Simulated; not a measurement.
# Simulated STM of Ag(110)-(1x3)-Au, hollow site

Wanted: filled- and empty-state images of Ag(110)-(1x3)-Au, hollow site.

Method: plane-wave DFT, r2SCAN, built-in PAW, in the first sound run; inputs show where later runs differ.

### 1. The starting structure

The cell holds 16 atoms: 15 Ag and 1 Au. Cell: a = 12.270 Å, b = 2.892 Å, c = 24.177 Å, α = 90.0°, β = 90.0°, γ = 90.0°. Vacuum lies along c.

### 2. Relaxing the slab

The structure is relaxed first, because levels and dipoles at a surface follow the positions of the outer atoms.

File input.yaml:

```yaml
crystal:
  lattice:
    - [12.27, 0.0, 0.0]
    - [0.0, 2.8920667351, 0.0]
    - [0.0, 0.0, 24.1765796989]
  atoms:
    - { symbol: Ag, position: [0.0, 0.0, 0.3515799218] }
    - { symbol: Ag, position: [0.33333333, 0.0, 0.3515799218] }
    - { symbol: Ag, position: [0.66666667, 0.0, 0.3515799218] }
    - { symbol: Ag, position: [0.16666667, 0.5, 0.411391251] }
    - { symbol: Ag, position: [0.5, 0.5, 0.411391251] }
    - { symbol: Ag, position: [0.83333333, 0.5, 0.411391251] }
    - { symbol: Ag, position: [0.0, 0.0, 0.4712025802] }
    - { symbol: Ag, position: [0.33333333, 0.0, 0.4712025802] }
    - { symbol: Ag, position: [0.66666667, 0.0, 0.4712025802] }
    - { symbol: Ag, position: [0.16666667, 0.5, 0.5310139094] }
    - { symbol: Ag, position: [0.5, 0.5, 0.5310139094] }
    - { symbol: Ag, position: [0.83333333, 0.5, 0.5310139094] }
    - { symbol: Ag, position: [0.0, 0.0, 0.5908252386] }
    - { symbol: Ag, position: [0.33333333, 0.0, 0.5908252386] }
    - { symbol: Ag, position: [0.66666667, 0.0, 0.5908252386] }
    - { symbol: Au, position: [0.1666666667, 0.5, 0.6484200782] }
kpoints:
  mp_grid: { grid: [3, 10, 1] }
hamiltonian:
  xc: r2scan
scf:
  occupations: { method: fermi_dirac, width: 0.1 }
  convergence: { dr2_threshold: 1.0e-08 }
efield:
  axis: 3
  dipole_correction: true
  ramp_position: 0.97
  ramp_width: 0.06
relax:
  f_tol: 0.015
  max_steps: 90
  constraints: [{ sites: [0, 1, 2, 3, 4, 5] }]
output:
  write_potential: true
  write_density: true
  volumetric_format: npy
```

Launch:

```console
> dft run input.yaml --threads 4 --pin off --max-ram 12288MiB --backend cpu --events-out ev --progress --plain --runs-dir out
```

Numbers of over 12 decimals in the logs are rounded to 6 here.

The program printed:

```text
Engine: dft, x86_64-unknown-linux-gnu
Pseudopotentials: kind: paw
Pseudopotential: Ag, paw, valence charge 19, recommended cutoff 500 eV (meta_gga), Ag.paw
Pseudopotential: Au, paw, valence charge 19, recommended cutoff 500 eV (meta_gga), Au.paw
Functional definition: r2SCAN
  parameter k0 = 0.174
  parameter k1 = 0.065
  parameter a1 = 4.9479
  exchange = r2scan_x(k0 = k0, k1 = k1, a1 = a1)
  correlation = r2scan_c
Crystal: 16 atoms, lattice volume = 857.922 Å³
Basis set: ecut = 500 eV, 21807 PW (Γ), exchange–correlation on 360×96×720 points (64 copies of the dense FFT grid, shifted against one another)
Bands: 183, of which v1, the nominal top of the filled ones, is band 152 counted from 1 (151 counted from 0)
Symmetry: 4 space group operations
Space group: Pmm2 (ITA 25), of the structure as read, at distance tolerance 9.5e-5 Å
k-points: 12 of 30
Non-local potential: Ag, projectors of the file, l = 0: 3, l = 1: 2, l = 2: 2, l = 3: 1
Non-local potential: Au, projectors of the file, l = 0: 3, l = 1: 2, l = 2: 2, l = 3: 1
PAW form: soft (Blöchl's): semilocal exchange-correlation on the pseudo side does not see the compensation charge
PAW frozen core: Ag, regenerated for the run's functional (the file was generated under x = pbe(κ = 0.804, μ = 0.219515), c = pbe(β = 0.066725))
PAW frozen core: Au, regenerated for the run's functional (the file was generated under x = pbe(κ = 0.804, μ = 0.219515), c = pbe(β = 0.066725))
PAW one-centre angular grid: Ag, 590 points (default); XC on 160 Gauss nodes
PAW one-centre angular grid: Au, 590 points (default); XC on 160 Gauss nodes
Initial density: superposition of atomic densities (neutral atoms: chi_scale 0, normalization atom), corrected by the library's trained network
Initial wavefunctions: pseudopotential atomic-orbital guess
Functional: x = r2scan, c = r2scan; τ floored in thin density (d = 2e-4 eV/Å³)
SCF iter   1: F=—  HF=-127218.140286 eV  |F-HF|=—  |Δ(HF+E_count)|=         —  Δρ=6.63e-3  dr2=4.20e-1  dr2_τ=1.85e-2  ethr=1.77e-3  p=-0.051 e·Å  D=-1.08e-2 V/Å  ΔV_dip=0.26 eV  dr2_dipole=1.86e-2  V_vac-E_F(+/−)=4.42/4.16 eV  ⟨swp⟩=6.8  Hψ=8780  notcnv=0  defer=133
efield: sawtooth ramp at fractional position 0.9700 (set: `efield.ramp_position`, or a place that a band, a saddle search or an elastic batch's reference lends), width 0.0600; the density the first Hamiltonian is built on has a dipole p = -0.051 e·Å; the dipole correction subtracts the counter field D = -1.08e-2 V/Å, which shifts the + side's vacuum level by +0.26 eV against the − side's; the planar-averaged density in the ramp window peaks in size at 7.0e-6 e/Å³
preconditioner: auto → LDOS  [metal: Δε(μ)=0.086 eV  Ē_g=9.322 eV  σ=0.100 eV  W_gap=0.20  n_scr=150 (ndim 8)  ℏωp=16.8 eV  f_vac=0.624  D(μ)=3.91/eV (n_scr^D=16)  β→1.0]
SCF iter   2: F=—  HF=-127218.247739 eV  |F-HF|=—  |Δ(HF+E_count)|=   1.07e-1  Δρ=8.55e-3  dr2=5.31e-1  dr2_τ=3.29e-2  ethr=1.38e-4  p=-0.071 e·Å  D=-1.50e-2 V/Å  ΔV_dip=0.36 eV  dr2_dipole=1.34e-3  V_vac-E_F(+/−)=4.38/4.01 eV  ⟨swp⟩=2.3  Hψ=4542  notcnv=0  defer=202
SCF iter   3: F=—  HF=-127218.107460 eV  |F-HF|=—  |Δ(HF+E_count)|=   1.40e-1  Δρ=1.77e-3  dr2=2.16e-2  dr2_τ=1.41e-3  ethr=1.38e-4  p=-0.069 e·Å  D=-1.45e-2 V/Å  ΔV_dip=0.35 eV  dr2_dipole=3.43e-5  V_vac-E_F(+/−)=4.45/4.10 eV  ⟨swp⟩=2.0  Hψ=3796  notcnv=0  defer=202
SCF iter   4: F=—  HF=-127218.101086 eV  |F-HF|=—  |Δ(HF+E_count)|=   6.37e-3  Δρ=2.95e-4  dr2=8.98e-4  dr2_τ=1.09e-4  ethr=7.12e-6  p=-0.070 e·Å  D=-1.47e-2 V/Å  ΔV_dip=0.35 eV  dr2_dipole=3.23e-5  V_vac-E_F(+/−)=4.45/4.09 eV  ⟨swp⟩=3.2  Hψ=5072  notcnv=0  defer=202
SCF iter   5: F=—  HF=-127218.100990 eV  |F-HF|=—  |Δ(HF+E_count)|=   9.63e-5  Δρ=8.40e-5  dr2=6.05e-5  dr2_τ=6.22e-6  ethr=2.96e-7  p=-0.069 e·Å  D=-1.46e-2 V/Å  ΔV_dip=0.35 eV  dr2_dipole=6.31e-6  V_vac-E_F(+/−)=4.44/4.09 eV  ⟨swp⟩=2.2  Hψ=3826  notcnv=0  defer=202
SCF iter   6: F=—  HF=-127218.101076 eV  |F-HF|=—  |Δ(HF+E_count)|=   8.59e-5  Δρ=2.82e-5  dr2=9.35e-6  dr2_τ=7.05e-7  ethr=1.99e-8  p=-0.070 e·Å  D=-1.47e-2 V/Å  ΔV_dip=0.36 eV  dr2_dipole=5.61e-7  V_vac-E_F(+/−)=4.45/4.09 eV  ⟨swp⟩=2.2  Hψ=3675  notcnv=0  defer=202
SCF iter   7: F=—  HF=-127218.101101 eV  |F-HF|=—  |Δ(HF+E_count)|=   2.46e-5  Δρ=7.05e-6  dr2=5.30e-7  dr2_τ=6.17e-8  ethr=3.08e-9  p=-0.070 e·Å  D=-1.47e-2 V/Å  ΔV_dip=0.35 eV  dr2_dipole=5.72e-10  V_vac-E_F(+/−)=4.44/4.09 eV  ⟨swp⟩=2.7  Hψ=3703  notcnv=0  defer=202
SCF iter   8: F=—  HF=-127218.101101 eV  |F-HF|=—  |Δ(HF+E_count)|=   4.17e-7  Δρ=3.32e-6  dr2=1.16e-7  dr2_τ=6.00e-9  ethr=1.74e-10  p=-0.070 e·Å  D=-1.47e-2 V/Å  ΔV_dip=0.36 eV  dr2_dipole=3.25e-10  V_vac-E_F(+/−)=4.44/4.09 eV  ⟨swp⟩=3.0  Hψ=3911  notcnv=0  defer=202
SCF iter   9: F=—  HF=-127218.101101 eV  |F-HF|=—  |Δ(HF+E_count)|=   1.20e-7  Δρ=1.42e-6  dr2=2.15e-8  dr2_τ=1.66e-9  ethr=3.83e-11  p=-0.070 e·Å  D=-1.47e-2 V/Å  ΔV_dip=0.36 eV  dr2_dipole=6.40e-10  V_vac-E_F(+/−)=4.44/4.09 eV  ⟨swp⟩=2.0  Hψ=3113  notcnv=0  defer=202
SCF iter  10: F=-127218.101101 eV  HF=-127218.101101 eV  |F-HF|=1.62e-9  |Δ(HF+E_count)|=   1.89e-8  Δρ=4.05e-7  dr2=1.91e-9  dr2_τ=1.39e-10  ethr=3.29e-12  p=-0.070 e·Å  D=-1.47e-2 V/Å  ΔV_dip=0.36 eV  dr2_dipole=1.96e-10  V_vac-E_F(+/−)=4.44/4.09 eV  ⟨swp⟩=8.9  Hψ=13813  notcnv=0
SCF 1 converged in 10 iterations: F = -127218.101101 eV  dr2 = 1.91e-9
  greatest PAW one-centre occupation: 1.003 electrons in one spin orbital (limit 2), on the Au atom at site 15 (counted from 0), in its partial waves of l = 0
relax step   1: F+E_penalty+E_count = -127218.10110110 eV  Δ(F+E_penalty+E_count) = +0.000e0 eV  max|allowed force component| = 2.945e-1 eV/Å  Δτ_max = 0.0000 Å  (10 SCF iters, accepted)
Initial density: handed on by an earlier stage of this run
Initial wavefunctions: those handed on with the density
iter 1 solved again at ethr=6.10e-5 eV; its pass at ethr=3.10e-3 eV (dr2=1.85e-1 eV) is discarded
SCF iter   1: F=—  HF=-127215.637071 eV  |F-HF|=—  |Δ(HF+E_count)|=         —  Δρ=3.40e-3  dr2=1.85e-1  dr2_τ=6.67e0  ethr=6.10e-5  p=-0.070 e·Å  D=-1.47e-2 V/Å  ΔV_dip=0.36 eV  dr2_dipole=1.87e-2  V_vac-E_F(+/−)=4.42/4.06 eV  ⟨swp⟩=2.0  Hψ=7943  notcnv=0  defer=195
[...]
SCF iter   8: F=—  HF=-127218.157814 eV  |F-HF|=—  |Δ(HF+E_count)|=   3.44e-8  Δρ=3.01e-6  dr2=1.52e-7  dr2_τ=2.50e-9  ethr=4.83e-10  p=-0.069 e·Å  D=-1.46e-2 V/Å  ΔV_dip=0.35 eV  dr2_dipole=3.70e-9  V_vac-E_F(+/−)=4.43/4.08 eV  ⟨swp⟩=2.0  Hψ=3056  notcnv=0  defer=202
SCF iter   9: F=—  HF=-127218.157814 eV  |F-HF|=—  |Δ(HF+E_count)|=   1.41e-8  Δρ=1.14e-6  dr2=2.11e-8  dr2_τ=2.10e-10  ethr=4.99e-11  p=-0.069 e·Å  D=-1.46e-2 V/Å  ΔV_dip=0.35 eV  dr2_dipole=3.60e-10  V_vac-E_F(+/−)=4.43/4.08 eV  ⟨swp⟩=2.0  Hψ=3068  notcnv=0  defer=202
SCF iter  10: F=-127218.157814 eV  HF=-127218.157814 eV  |F-HF|=1.72e-9  |Δ(HF+E_count)|=   1.16e-9  Δρ=2.05e-7  dr2=3.93e-10  dr2_τ=2.09e-11  ethr=3.29e-12  p=-0.069 e·Å  D=-1.46e-2 V/Å  ΔV_dip=0.35 eV  dr2_dipole=3.87e-13  V_vac-E_F(+/−)=4.43/4.08 eV  ⟨swp⟩=8.6  Hψ=13355  notcnv=0
SCF 3 converged in 10 iterations: F = -127218.157814 eV  dr2 = 3.93e-10
relax step   3: F+E_penalty+E_count = -127218.15781364 eV  Δ(F+E_penalty+E_count) = -3.363e-3 eV  max|allowed force component| = 1.031e-2 eV/Å  Δτ_max = 0.0177 Å  (10 SCF iters, accepted)
NSCF: frozen V_eff on 12 k-points
the band table was solved once a step of the walk had ended and its energy, with any forces and stress, was formed, with the checks that follow a solve (10787 applications of the Hamiltonian). They found nothing against the state; the energy, forces and stress were not computed again (output.eigenvalues in the input reference)
iter 1 solved again at ethr=1.00e-12 eV; its pass at ethr=3.10e-3 eV (dr2=3.91e-10 eV) is discarded
SCF iter   1: F=—  HF=-127218.157814 eV  |F-HF|=—  |Δ(HF+E_count)|=         —  Δρ=2.05e-7  dr2=3.93e-10  dr2_τ=2.09e-11  ethr=1.00e-12  p=-0.069 e·Å  D=-1.46e-2 V/Å  ΔV_dip=0.35 eV  dr2_dipole=3.86e-13  V_vac-E_F(+/−)=4.43/4.08 eV  ⟨swp⟩=2.1  Hψ=7814  notcnv=0
efield: sawtooth ramp at fractional position 0.9700 (kept from the solve that this one continues, or follows in the run), width 0.0600; the density the first Hamiltonian is built on has a dipole p = -0.069 e·Å; the dipole correction subtracts the counter field D = -1.46e-2 V/Å, which shifts the + side's vacuum level by +0.35 eV against the − side's; the planar-averaged density in the ramp window peaks in size at 2.4e-6 e/Å³
preconditioner: auto → LDOS  [metal: Δε(μ)=0.087 eV  Ē_g=9.218 eV  σ=0.100 eV  W_gap=0.21  n_scr=150 (ndim 8)  ℏωp=16.8 eV  f_vac=0.625  D(μ)=4.13/eV (n_scr^D=20)  β→1.0]
SCF iter   2: F=-127218.157814 eV  HF=-127218.157814 eV  |F-HF|=4.66e-10  |Δ(HF+E_count)|=  7.86e-10  Δρ=1.26e-7  dr2=2.09e-10  dr2_τ=9.96e-12  ethr=1.00e-12  p=-0.069 e·Å  D=-1.46e-2 V/Å  ΔV_dip=0.35 eV  dr2_dipole=2.93e-13  V_vac-E_F(+/−)=4.43/4.08 eV  ⟨swp⟩=7.2  Hψ=11589  notcnv=0
SCF 4 converged in 2 iterations: F = -127218.157814 eV  dr2 = 2.09e-10
NSCF: frozen V_eff on 12 k-points
the band table was solved once a step of the walk had ended and its energy, with any forces and stress, was formed, with the checks that follow a solve (9037 applications of the Hamiltonian). They found nothing against the state; the energy, forces and stress were not computed again (output.eigenvalues in the input reference)
WARN: The output density's exchange-correlation potential varies sharply where the density is thin. Do not read a vacuum level from v_tot or v_xc, or from such a field of the output density. On a cell that repeats whose density bears no net charge and no dipole along the vacuum's axis use v_es (v_loc + v_h of the components); under efield.dipole_correction with no amplitude use v_es + v_field, which holds any externa [...]
SCF converged after 2 iterations
Free energy (F): -127218.157814 eV
Harris-Foulkes:  -127218.157814 eV  (|F-HF|=4.66e-10)
Internal energy: -127218.019047 eV  (E = F + TS)
E sigma→0 (E₀):  -127218.088430 eV
Entropy (-TS):   -0.138766 eV (-8.673 meV/atom)
Fermi energy:    2.695507 eV
Dipole field:    D = -0.014597 V/Å  (p = -0.069206 e·Å, saw-weighted, corrected)
Work function:   Φ+ = 4.4345 eV   Φ− = 4.0816 eV
Levels:          The Fermi level and band energies are counted from a zero that moves with the ramp; work functions are not
--- Per-component energies (eV) ---
  E_band       = -8505.507683
  E_kinetic    = 8524.702688
  E_local      = -475479.565308  (includes V_loc(G=0)·N_el)
  E_nonlocal   = 1300.682268
  E_hartree    = 233940.880520
  E_xc         = -2885.279840
  E_vxc        = -4239.332937  (∫ρ·V_xc dr)
  E_paw        = -68574.406257  (= ΣΔE_a)
  E_vpaw       = -6798.190451  (= ΣTr[D̂ρ^β])
  E_aug_tail   = 0.001647  (compensation charges beyond the density's cutoff)
  E_vtau       = 306.326392  (kinetic-family band-sum trace: ∫τ·v_τ [+ j·A + Jᵃ·Aᵃ] dr)
  E_efield     = 0.000505  (sawtooth field / dipole correction)
  E_vefield    = -1.893624  (∫n·V_field dr)
  E_ewald      = 175962.780714
  E_core_change = -7.815985  (= ΣΔE_core)
  E_smearing   = -0.138766  (= −TS)
  E_closure    = -0.000000  (closes the sum)
  Σ components = -127218.157814   (vs F -127218.157814, Δ=0.00e0)
--- Forces (eV/Å), atoms counted from 1 ---
  atom   1  Ag    -0.01006192     0.00000000     0.28200630
  atom   2  Ag     0.01006192    -0.00000000     0.28200630
  atom   3  Ag     0.00000000     0.00000000     0.27084838
  atom   4  Ag    -0.00000000    -0.00000000    -0.26973547
  atom   5  Ag     0.05123053    -0.00000000    -0.28426691
  atom   6  Ag    -0.05123053     0.00000000    -0.28426691
  atom   7  Ag     0.01031773    -0.00000000     0.00920712
  atom   8  Ag    -0.01031773     0.00000000     0.00920712
  atom   9  Ag     0.00000000     0.00000000    -0.00115948
  atom  10  Ag    -0.00000000     0.00000000    -0.00608612
  atom  11  Ag    -0.00393512     0.00000000    -0.00036904
  atom  12  Ag     0.00393512    -0.00000000    -0.00036904
  atom  13  Ag    -0.00793153    -0.00000000    -0.00675598
  atom  14  Ag     0.00793153     0.00000000    -0.00675598
  atom  15  Ag     0.00000000     0.00000000     0.00689740
  atom  16  Au    -0.00000000    -0.00000000    -0.00040858
  max |Σ_I F_I| component: 8.82e-7 eV/Å
--- Band table (eV; the first three rows and the last of 12) ---
  k-point 0: bands = [... 148 lower, -0.0037, 0.1734, 0.4082, 1.2170, 1.2584, 1.4185, 1.8886, 2.6294, ... 27 higher]
  k-point 1: bands = [... 148 lower, -0.0766, -0.0463, 0.6366, 1.6133, 1.6178, 1.6952, 2.2198, 2.9151, ... 27 higher]
  k-point 2: bands = [... 148 lower, 0.2165, 0.6775, 1.1958, 2.3159, 2.4586, 2.4941, 3.0020, 3.6224, ... 27 higher]
  k-point 11: bands = [... 148 lower, 3.2800, 3.2829, 3.5707, 3.6089, 4.0219, 4.1251, 4.6884, 4.9168, ... 27 higher]
--- Relaxed structure (3 steps of the walk, 3 accepted, 0 SCFs on fresh bases) ---
  F+E_penalty+E_count = -127218.15781364 eV   max|allowed force component| = 1.031e-2 eV/Å
  atoms:
    - { symbol: Ag, position: [1.666666665789407e-9, 0.0, 0.351580] }
    - { symbol: Ag, position: [0.333333, 0.0, 0.351580] }
    - { symbol: Ag, position: [0.666667, 0.0, 0.351580] }
    - { symbol: Ag, position: [0.166667, 0.500000, 0.411391251] }
    - { symbol: Ag, position: [0.500000, 0.500000, 0.411391251] }
    - { symbol: Ag, position: [0.833333, 0.500000, 0.411391251] }
    - { symbol: Ag, position: [-0.00238321, 5.612782453924181e-19, 0.471805] }
    - { symbol: Ag, position: [0.335717, -5.612782453924174e-19, 0.471805] }
    - { symbol: Ag, position: [0.666667, 0, 0.471005] }
    - { symbol: Ag, position: [0.166667, 0.500000, 0.528560] }
    - { symbol: Ag, position: [0.499935, 0.500000, 0.533868] }
    - { symbol: Ag, position: [0.833398, 0.500000, 0.533868] }
    - { symbol: Ag, position: [-0.00469963, 1.1068289393023833e-18, 0.592603] }
    - { symbol: Ag, position: [0.338033, -1.1068289393023794e-18, 0.592603] }
    - { symbol: Ag, position: [0.666667, 0, 0.588614] }
    - { symbol: Au, position: [0.166667, 0.500000, 0.643788] }
```

The job ended after 3.5 min (4 threads of AMD EPYC 9R14 (Zen 4), shared host; peak memory 6 GiB).

Relaxation path:

| step | energy less that of the first step (eV) | largest force component (eV/Å) |
| --- | --- | --- |
| 1 | 0.0000 | 0.2945 |
| 2 | -0.0533 | 0.0886 |
| 3 | -0.0567 | 0.0103 |

The run keeps the 4 symmetry operations that it works with, so distortions that break them were not tested.

The atoms that moved most (Å):

| atom | dx | dy | dz | length |
| --- | --- | --- | --- | --- |
| Au16 | 0.000 | 0.000 | -0.112 | 0.112 |
| Ag14 | 0.058 | 0.000 | 0.043 | 0.072 |
| Ag13 | -0.058 | 0.000 | 0.043 | 0.072 |
| Ag12 | 0.001 | 0.000 | 0.069 | 0.069 |
| Ag11 | -0.001 | 0.000 | 0.069 | 0.069 |
| Ag10 | 0.000 | 0.000 | -0.059 | 0.059 |
| Ag15 | 0.000 | 0.000 | -0.053 | 0.053 |
| Ag8 | 0.029 | 0.000 | 0.015 | 0.033 |

The relaxed structure:

```cif
data_structure
_symmetry_space_group_name_H-M 'P 1'
_symmetry_Int_Tables_number 1
_cell_length_a 12.2700
_cell_length_b 2.8921
_cell_length_c 24.1766
_cell_angle_alpha 90.000
_cell_angle_beta 90.000
_cell_angle_gamma 90.000
_cell_volume 857.92
loop_
_atom_site_label
_atom_site_type_symbol
_atom_site_fract_x
_atom_site_fract_y
_atom_site_fract_z
_atom_site_occupancy
Ag1 Ag 0.00000 0.00000 0.35158 1
Ag2 Ag 0.33333 0.00000 0.35158 1
Ag3 Ag 0.66667 0.00000 0.35158 1
Ag4 Ag 0.16667 0.50000 0.41139 1
Ag5 Ag 0.50000 0.50000 0.41139 1
Ag6 Ag 0.83333 0.50000 0.41139 1
Ag7 Ag 0.99762 0.00000 0.47181 1
Ag8 Ag 0.33572 0.00000 0.47181 1
Ag9 Ag 0.66667 0.00000 0.47100 1
Ag10 Ag 0.16667 0.50000 0.52856 1
Ag11 Ag 0.49993 0.50000 0.53387 1
Ag12 Ag 0.83340 0.50000 0.53387 1
Ag13 Ag 0.99530 0.00000 0.59260 1
Ag14 Ag 0.33803 0.00000 0.59260 1
Ag15 Ag 0.66667 0.00000 0.58861 1
Au16 Au 0.16667 0.50000 0.64379 1
```

Numbers from this step:

- energy at zero smearing: -127218.0884 eV
- work function, upper face: 4.434 eV
- work function, lower face: 4.082 eV
- dipole along the normal: -0.06921 e·Å
- step between the vacuum levels: 0.3529 eV

The relaxation took 3 steps and lowered the energy by 0.057 eV; the largest force on the free atoms ends at 0.010 eV/Å.

The work function of the upper face is 4.43 eV.

(Continued in part 2 of 3.)

[Logs are printed without paths, hosts, clocks, repeated set-up lines and the standing remarks that a program may print on its own settings, such as how far it seeks lower states.]

[Hosts, paths, dates, database ids (printed as entryN), source tags and the programs' standing remarks are cut or masked in the printed files.]
